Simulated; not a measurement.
**Pt/BeO/Pt: current against voltage**

Wanted: I(V) for Pt/BeO/Pt. Both electrodes are Pt fcc(111); the barrier is BeO wurtzite(0001) (whole bilayers). In the first transport cell, after relaxation, the nearest pair of electrode and barrier is Pt–O at 2.20 Å, along the normal, at the lower face and Pt–Be at 2.41 Å, along the normal, at the upper one. All share a net of side 2.71 Å, which strains the lower electrode by -3.5 % and the barrier by +0.0 %, against typed lattice constants near PBE's. The first steps treat the bulk electrodes alone.

Program: an electronic-structure code. Level of theory: PBE DFT, plane waves, PAW files, in the first sound run; inputs show where later runs differ. Results are calculated unless marked as measured.

Most raw output is cut from this account.

## (1) The starting structure

It takes space group R-3m (No. 166, trigonal). Conventional cell: a = 2.710 Å, b = 2.710 Å, c = 7.043 Å, α = 90.00°, β = 90.00°, γ = 120.00°. Pt has 12 Pt at 2.71 to 2.82 Å nearest.

## (2) The strained electrode

The electrode is held to the junction's net and relaxed along the normal; its spacing is used for the ideal lead layers.

input.yaml reads:

```yaml
crystal:
  lattice:
    - [2.71, 0.0, 0.0]
    - [-1.355, 2.3469288443, 0.0]
    - [0.0, 0.0, 7.0429288582]
  atoms:
    - { symbol: Pt, position: [0.0, 0.0, 0.0] }
    - { symbol: Pt, position: [0.3333333333, 0.6666666667, 0.3333333333] }
    - { symbol: Pt, position: [0.6666666667, 0.3333333333, 0.6666666667] }
kpoints:
  mp_grid: { grid: [18, 18, 4] }
scf:
  occupations: { method: fermi_dirac, width: 0.1 }
  max_iter: 150
hamiltonian:
  xc: pbe
relax:
  f_tol: 0.01
  max_steps: 40
  cell: { fix: [a, b, angles] }
```

Run with:

```console
> dft run input.yaml --threads 4 --pin off --max-ram 16384MiB --backend cpu --events-out ev --progress --plain --runs-dir out
```

It took 10 s on 4 threads of Arm Neoverse V1, shared host; peak memory 0.45 GiB; 38 s of CPU time.

Relaxation path:

| step | energy less that of the first step (eV) | largest force component (eV/Å) | pressure (GPa) | volume (Å³) |
| --- | --- | --- | --- | --- |
| 1 | 0.0000 | 0.0000 | 14.53 | 44.79 |
| 2 | -0.0058 | 0.0000 | 5.73 | 46.42 |
| 3 | -0.0177 | 0.0000 | 9.05 | 45.75 |
| 4 | -0.0179 | 0.0000 | 9.48 | 45.67 |
| 5* | -0.0183 | 0.0000 | 9.47 | 45.67 |

Relaxation steps marked * repeat the geometry before them on a plane-wave basis chosen anew for their cell, so energy and pressure can jump there.

Forces are held to the 36 operations that the run works with; a distortion that breaks them can't arise in this run.

| conventional cell, symmetrised | before | after | change |
| --- | --- | --- | --- |
| a (Å) | 2.710 | 2.710 | +0.0 % |
| b (Å) | 2.710 | 2.710 | +0.0 % |
| c (Å) | 7.043 | 7.180 | +1.9 % |
| volume (Å³/atom) | 14.93 | 15.22 | +1.9 % |

The relaxed structure:

```cif
data_structure
_symmetry_space_group_name_H-M 'P 1'
_symmetry_Int_Tables_number 1
_cell_length_a 2.7100
_cell_length_b 2.7100
_cell_length_c 7.1801
_cell_angle_alpha 90.000
_cell_angle_beta 90.000
_cell_angle_gamma 120.000
_cell_volume 45.67
loop_
_atom_site_label
_atom_site_type_symbol
_atom_site_fract_x
_atom_site_fract_y
_atom_site_fract_z
_atom_site_occupancy
Pt1 Pt 0.00000 0.00000 0.00000 1
Pt2 Pt 0.33333 0.66667 0.33333 1
Pt3 Pt 0.66667 0.33333 0.66667 1
```

This step gave:

```yaml
free_energy: -37569.0032 eV
fermi_energy: 23.10 eV
pressure: 9.469 GPa
```

## (3) Relaxation

System of this step: Pt/BeO/Pt. The cell holds 16 atoms: 8 Pt, 4 O and 4 Be. Cell: a = 2.710 Å, b = 2.710 Å, c = 41.667 Å, α = 90.0°, β = 90.0°, γ = 120.0°. Vacuum lies along c.

The starting distances are typed guesses, too rough for a quantity that is exponential in distance. A short slab in vacuum serves: only the barrier and the layers next to it are taken over, and later cells can add or drop layers in the barrier's middle. The dipole correction removes the field that unlike faces would set up across the vacuum.

input.yaml reads:

```yaml
crystal:
  lattice:
    - [2.71, 0.0, 0.0]
    - [-1.355, 2.3469288443, 0.0]
    - [0.0, 0.0, 41.6670577164]
  atoms:
    - { symbol: Pt, position: [0.0, 0.0, 0.1919981981] }
    - { symbol: Pt, position: [0.33333333, 0.66666667, 0.2483411001] }
    - { symbol: Pt, position: [0.66666667, 0.33333333, 0.3046840022] }
    - { symbol: Pt, position: [0.0, 0.0, 0.3610269043] }
    - { symbol: O, position: [0.0, 0.0, 0.410706438] }
    - { symbol: Be, position: [0.33333333, 0.66666667, 0.4236951161] }
    - { symbol: O, position: [0.33333333, 0.66666667, 0.4635059425] }
    - { symbol: Be, position: [0.0, 0.0, 0.4764946206] }
    - { symbol: O, position: [0.0, 0.0, 0.516305447] }
    - { symbol: Be, position: [0.33333333, 0.66666667, 0.5292941251] }
    - { symbol: O, position: [0.33333333, 0.66666667, 0.5691049514] }
    - { symbol: Be, position: [0.0, 0.0, 0.5820936295] }
    - { symbol: Pt, position: [0.0, 0.0, 0.6389730957] }
    - { symbol: Pt, position: [0.33333333, 0.66666667, 0.6953159978] }
    - { symbol: Pt, position: [0.66666667, 0.33333333, 0.7516588999] }
    - { symbol: Pt, position: [0.0, 0.0, 0.8080018019] }
kpoints:
  mp_grid: { grid: [12, 12, 1] }
scf:
  occupations: { method: fermi_dirac, width: 0.1 }
  max_iter: 150
hamiltonian:
  xc: pbe
efield:
  axis: 3
  dipole_correction: true
relax:
  f_tol: 0.04
  max_steps: 60
output:
  forces: true
```

Elapsed: 71 s, on 4 threads; peak memory 1.1 GiB; 4.6 min of CPU time.

The steps of the relaxation:

| step | energy less that of the first step (eV) | largest force component (eV/Å) |
| --- | --- | --- |
| 1 | 0.0000 | 1.6669 |
| 2 | -0.1092 | 0.6058 |
| 3 | -0.1390 | 0.2744 |
| 4 | -0.1394 | 0.2695 |
| 5 | -0.1498 | 0.0326 |
| 6 | -0.1498 | 0.0324 |

Forces are held to the 6 operations that the run works with; a distortion that breaks them can't arise in this run.

The atoms that moved most (Å):

| atom | dx | dy | dz | length |
| --- | --- | --- | --- | --- |
| Pt16 | 0.000 | 0.000 | 0.232 | 0.232 |
| Pt1 | 0.000 | 0.000 | -0.221 | 0.221 |
| Pt15 | 0.000 | 0.000 | 0.186 | 0.186 |
| Pt2 | 0.000 | 0.000 | -0.169 | 0.169 |
| Pt14 | 0.000 | 0.000 | 0.143 | 0.143 |
| Pt3 | 0.000 | 0.000 | -0.123 | 0.123 |
| Pt4 | 0.000 | 0.000 | -0.093 | 0.093 |
| O5 | 0.000 | 0.000 | 0.040 | 0.040 |

Numbers from this step:

| Quantity | Value |
| --- | --- |
| free energy | -102834.3545 eV |
| Fermi energy | 10.43 eV |
| work function, upper face | 5.759 eV |
| work function, lower face | 5.824 eV |
| dipole moment | 0.002253 e·Å |
| dipole field | 0.001538 V/Å |

The largest force component on a free atom ends at 0.032 eV/Å. The work functions of the outer faces are 5.82 and 5.76 eV.

## (4) Current against voltage

This step: PBE DFT, plane waves, PAW files; current against voltage, self-consistent between two reservoirs.

System of this step: Pt/BeO/Pt. The cell holds 28 atoms: 20 Pt, 4 O and 4 Be. Its edges and angles: a = 2.710 Å, b = 2.710 Å, c = 68.837 Å, α = 90.0°, β = 90.0°, γ = 120.0°. Regions: left electrode, 10 atoms (10 Pt); barrier, 8 atoms (4 O and 4 Be); right electrode, 10 atoms (10 Pt). Vacuum lies along c.

Under bias the potential drop changes the barrier, so density and potential are solved anew at each voltage between two reservoirs. The leads must hold the reservoirs as well as the screening charge.

input.yaml reads:

```yaml
crystal:
  lattice:
    - [2.71, 0.0, 0.0]
    - [-1.355, 2.3469288443, 0.0]
    - [0.0, 0.0, 68.8365060255]
  atoms:
    - { symbol: Pt, position: [0.0, 0.0, 0.1016902281] }
    - { symbol: Pt, position: [0.33333333, 0.66666667, 0.1364589862] }
    - { symbol: Pt, position: [0.66666667, 0.33333333, 0.1712277443] }
    - { symbol: Pt, position: [0.0, 0.0, 0.2059965024] }
    - { symbol: Pt, position: [0.33333333, 0.66666667, 0.2407652605] }
    - { symbol: Pt, position: [0.66666667, 0.33333333, 0.2755340186] }
    - { symbol: Pt, position: [0.0, 0.0, 0.3103027767] }
    - { symbol: Pt, position: [0.33333333, 0.66666667, 0.3450715348] }
[... 16 atom lines left out ...]
    - { symbol: Pt, position: [0.0, 0.0, 0.7940034976] }
    - { symbol: Pt, position: [0.33333333, 0.66666667, 0.8287722557] }
    - { symbol: Pt, position: [0.66666667, 0.33333333, 0.8635410138] }
    - { symbol: Pt, position: [0.0, 0.0, 0.8983097719] }
kpoints:
  mp_grid: { grid: [12, 12, 1] }
scf:
  occupations: { method: fermi_dirac, width: 0.1 }
  max_iter: 150
hamiltonian:
  xc: pbe
output:
  current_voltage:
    bias: [0.8, 1.5, 2.0, 2.5]
    kmesh: [24, 24]
    leads: [[4, 5], [23, 24]]
    electrode_ends: [9, 18]
  write_potential: true
  write_density: true
  volumetric_format: npy
  elf: true
```

Elapsed: 29 min, on 4 threads; peak memory 4.2 GiB.

This step gave:

* free energy: -253110.3976 eV
* Fermi energy: 16.09 eV
* conductance at zero bias: 1.36e11 S/m²

Checks by voltage:

| bias (V) | current density (ampere/m²) | current on every other mesh point (ampere) | drop across the junction (V) | electrons moved | electrons in bound states | misfit, lower lead (eV) | misfit, upper lead (eV) | iterations |
| --- | --- | --- | --- | --- | --- | --- | --- | --- |
| 0 | 0 | 0 | 0 | 0 | 0 | 0.02929 | 0.03055 | 9 |
| 0.8 | 1.05e11 | 6.35e-9 | 0.7993 | 0.003531 | 8.55e-5 | 0.02995 | 0.03052 | 15 |
| 1.5 | 1.54e11 | 1.05e-8 | 1.498 | 0.006589 | 1.86e-4 | 0.0305 | 0.03029 | 8 |
| 2 | 1.97e11 | 9.92e-9 | 1.998 | 0.008747 | 3.23e-4 | 0.03088 | 0.03007 | 9 |
| 2.5 | 3.06e11 | 1.60e-8 | 2.498 | 0.01086 | 5.18e-4 | 0.03122 | 0.02986 | 9 |

Cell area 6.360 Å^2. Current through one cell against bias:

| bias (V) | current through one cell (nA) |
| --- | --- |
| 0.00 | 0 |
| 0.80 | 6.65 |
| 1.50 | 9.82 |
| 2.00 | 12.5 |
| 2.50 | 19.5 |

Bias 0 V. Transmission and channels, zone mean against energy, zero at the mean Fermi level:

| energy (eV) | transmission | channels, left | channels, right |
| --- | --- | --- | --- |
| -0.259 | 1.4e-4 | 1.69 | 1.69 |
| -0.233 | 1.2e-4 | 1.61 | 1.61 |
| -0.207 | 1.2e-4 | 1.56 | 1.56 |
| -0.181 | 1.2e-4 | 1.51 | 1.51 |
| -0.155 | 1.2e-4 | 1.56 | 1.56 |
| -0.129 | 1.1e-4 | 1.52 | 1.52 |
| -0.103 | 1.1e-4 | 1.49 | 1.49 |
| -0.078 | 1.1e-4 | 1.43 | 1.43 |
| -0.052 | 1.1e-4 | 1.39 | 1.39 |
| -0.026 | 1.1e-4 | 1.27 | 1.27 |
| 0.000 | 1.1e-4 | 1.16 | 1.16 |
| 0.026 | 1.1e-4 | 1.17 | 1.17 |
| 0.052 | 1.1e-4 | 1.10 | 1.10 |
| 0.078 | 1.1e-4 | 1.09 | 1.09 |
| 0.103 | 1.1e-4 | 1.07 | 1.07 |
| 0.129 | 1.1e-4 | 1.07 | 1.07 |
| 0.155 | 1.1e-4 | 1.03 | 1.03 |
| 0.181 | 1.2e-4 | 1.01 | 1.01 |
| 0.207 | 1.2e-4 | 0.979 | 0.979 |
| 0.233 | 1.1e-4 | 0.854 | 0.854 |
| 0.259 | 1.1e-4 | 0.865 | 0.865 |

Bias 2.5 V. The transmission and channels, zone mean by energy, zero at the mean Fermi level:

| energy (eV) | transmission | channels, left | channels, right |
| --- | --- | --- | --- |
| -1.499 | 9.5e-4 | 1.72 | 1.68 |
| -1.396 | 6.8e-4 | 1.61 | 1.58 |
| -1.344 | 4.9e-4 | 1.63 | 1.44 |
| -1.293 | 4.5e-4 | 1.61 | 1.38 |
| -1.189 | 3.3e-4 | 1.59 | 1.12 |
| -1.112 | 3.1e-4 | 1.66 | 1.08 |
| -1.008 | 3.0e-4 | 1.69 | 0.865 |
| -0.905 | 3.2e-4 | 1.73 | 0.854 |
| -0.801 | 7.2e-5 | 1.81 | 0.656 |
| -0.776 | 6.7e-5 | 1.82 | 0.615 |
| -0.698 | 4.9e-5 | 1.74 | 0.604 |
| -0.595 | 4.3e-5 | 1.73 | 0.599 |
| -0.491 | 4.4e-5 | 1.75 | 0.630 |
| -0.388 | 5.0e-5 | 1.66 | 0.651 |
| -0.310 | 4.0e-5 | 1.68 | 0.630 |
| -0.207 | 4.7e-5 | 1.72 | 0.630 |
| -0.103 | 6.3e-5 | 1.64 | 0.630 |
| 0.000 | 6.3e-5 | 1.62 | 0.641 |
| 0.103 | 7.1e-5 | 1.62 | 0.672 |
| 0.207 | 7.6e-5 | 1.58 | 0.714 |
| 0.310 | 8.4e-5 | 1.66 | 0.714 |
| 0.388 | 8.6e-5 | 1.65 | 0.724 |
| 0.414 | 9.9e-5 | 1.64 | 0.724 |
| 0.491 | 5.9e-5 | 1.60 | 0.703 |
| 0.595 | 6.6e-5 | 1.56 | 0.729 |
| 0.698 | 7.5e-5 | 1.66 | 0.719 |
| 0.801 | 6.3e-5 | 1.81 | 0.708 |
| 0.905 | 6.5e-5 | 1.75 | 0.75 |
| 1.008 | 7.1e-5 | 1.66 | 0.75 |
| 1.112 | 6.7e-5 | 1.56 | 0.802 |
| 1.163 | 6.8e-5 | 1.43 | 0.823 |
| 1.189 | 6.7e-5 | 1.34 | 0.812 |
| 1.293 | 9.9e-5 | 1.10 | 0.792 |
| 1.344 | 1.1e-4 | 1.07 | 0.771 |
| 1.396 | 1.0e-4 | 1.03 | 0.771 |
| 1.499 | 8.7e-5 | 0.865 | 0.75 |

The Hartree potential energy less that at 0 V, planar mean by z:

| z (Å) | 0.8 V (eV) | 1.5 V (eV) | 2 V (eV) | 2.5 V (eV) |
| --- | --- | --- | --- | --- |
| 0 | -0.00396 | -0.00451 | -0.00711 | -0.00657 |
| 5 | 0.359 | 0.674 | 0.899 | 1.12 |
| 10 | 0.399 | 0.748 | 0.998 | 1.25 |
| 15 | 0.399 | 0.748 | 0.997 | 1.25 |
| 20 | 0.398 | 0.747 | 0.997 | 1.25 |
| 25 | 0.399 | 0.747 | 0.997 | 1.25 |
| 30 | 0.360 | 0.675 | 0.899 | 1.12 |
| 35 | -0.0475 | -0.0928 | -0.127 | -0.165 |
| 40 | -0.398 | -0.746 | -0.994 | -1.24 |
| 45 | -0.401 | -0.752 | -1.00 | -1.25 |
| 50 | -0.401 | -0.751 | -1.00 | -1.25 |
| 55 | -0.401 | -0.751 | -1.00 | -1.25 |
| 60 | -0.401 | -0.752 | -1.00 | -1.25 |
| 65 | -0.286 | -0.532 | -0.712 | -0.887 |

Electrostatic potential energy in the ca plane at fractional y = 1.000, with atoms of Pt and O and Be within 0.2 Å of it. With pseudopotentials it is smooth inside the atoms' cores, unlike the true potential.

Values in eV, 5 rows by 16 columns, each cell a mean:
```
 15  16  17  14   9 -39 -10  -7   1  15 -13   3 -14  17  -2  -3
  4   8  12   0  15  -3  11  16  13  17  12  16  12  16  14  15
 -4   2   8 -10  16  13  17  17  12  17  16  18  12  15  16  17
  9  12  14   7  14 -19   4  11  11  17   6  14   6  17  10  10
 17  17  18  16   7 -42 -15 -15  -4  14 -23  -3 -23  17  -8 -10
```
Columns run along c (16.0 Å, from fractional 0.33 to 0.57 of the cell; values clipped at the 3rd and 97th percentile), rows up along a (2.7 Å). Atoms in or near the plane, at fractional coordinates: Pt at (0.41, 0.00), O at (0.45, 0.00), Be at (0.49, 0.00), O at (0.51, 0.00), Be at (0.55, 0.00).

ELF in the ca plane at fractional y = 1.000, with atoms of Pt and O and Be within 0.2 Å of it. It is the smooth field of the valence electrons, not physical close to the nuclei.

Values, 5 rows by 16 columns, each cell a mean:
```
0.25 0.22 0.19 0.26 0.28 0.63 0.38 0.68 0.63 0.12 0.12 0.63 0.72 0.23 0.17 0.23
0.32 0.29 0.26 0.34 0.25 0.36 0.26 0.42 0.41 0.37 0.54 0.26 0.57 0.21 0.62 0.25
0.38 0.33 0.29 0.41 0.23 0.28 0.20 0.15 0.17 0.48 0.61 0.10 0.22 0.24 0.70 0.25
0.28 0.26 0.24 0.29 0.27 0.48 0.31 0.59 0.55 0.27 0.41 0.41 0.73 0.20 0.50 0.24
0.25 0.20 0.18 0.26 0.27 0.65 0.39 0.62 0.61 0.08 0.03 0.69 0.61 0.25 0.06 0.25
```
Columns run along c (16.0 Å, from fractional 0.33 to 0.57 of the cell), rows up along a (2.7 Å). Atoms in or near the plane, at fractional coordinates: Pt at (0.41, 0.00), O at (0.45, 0.00), Be at (0.49, 0.00), O at (0.51, 0.00), Be at (0.55, 0.00).

Valence density in the ca plane at fractional y = 1.000, with atoms of Pt and O and Be within 0.2 Å of it. It is the smooth field of the valence electrons, not physical close to the nuclei.

Ten steps, logarithmic in the rise over the least value, from '0' (0 e/Å³) to '9' (11 e/Å³), each cell a mean:
```
85200111246885200110113589984212221111222225
53101221124664101222112468863223332112333224
32112332112332112332101245532234553223554322
11013432000111013442100123321235654224565321
21113432101221112332100233332235654224565322
43112332123543101232111357653223443223443223
74201221236775201121112579974222322112232224
85200100247986200100123689985212221111222225
```
Columns run along c (16.0 Å, from fractional 0.45 to 0.68 of the cell), rows up along a (2.7 Å). Atoms in or near the plane, at fractional coordinates: Be at (0.49, 0.00), O at (0.51, 0.00), Be at (0.55, 0.00), Pt at (0.58, 0.00).

All 5 points reached self-consistency. On every other mesh point the currents change by up to 21 %. The leads' potential repeats within 31 meV.

(Part 1 of 2 ends here.)

[Logs are printed without paths, hosts, clocks, repeated set-up lines and the standing remarks that a program may print on its own settings, such as how far it seeks lower states.]

[Hosts, paths, dates, database ids (printed as entryN), source tags and the programs' standing remarks are cut or masked in the printed files.]
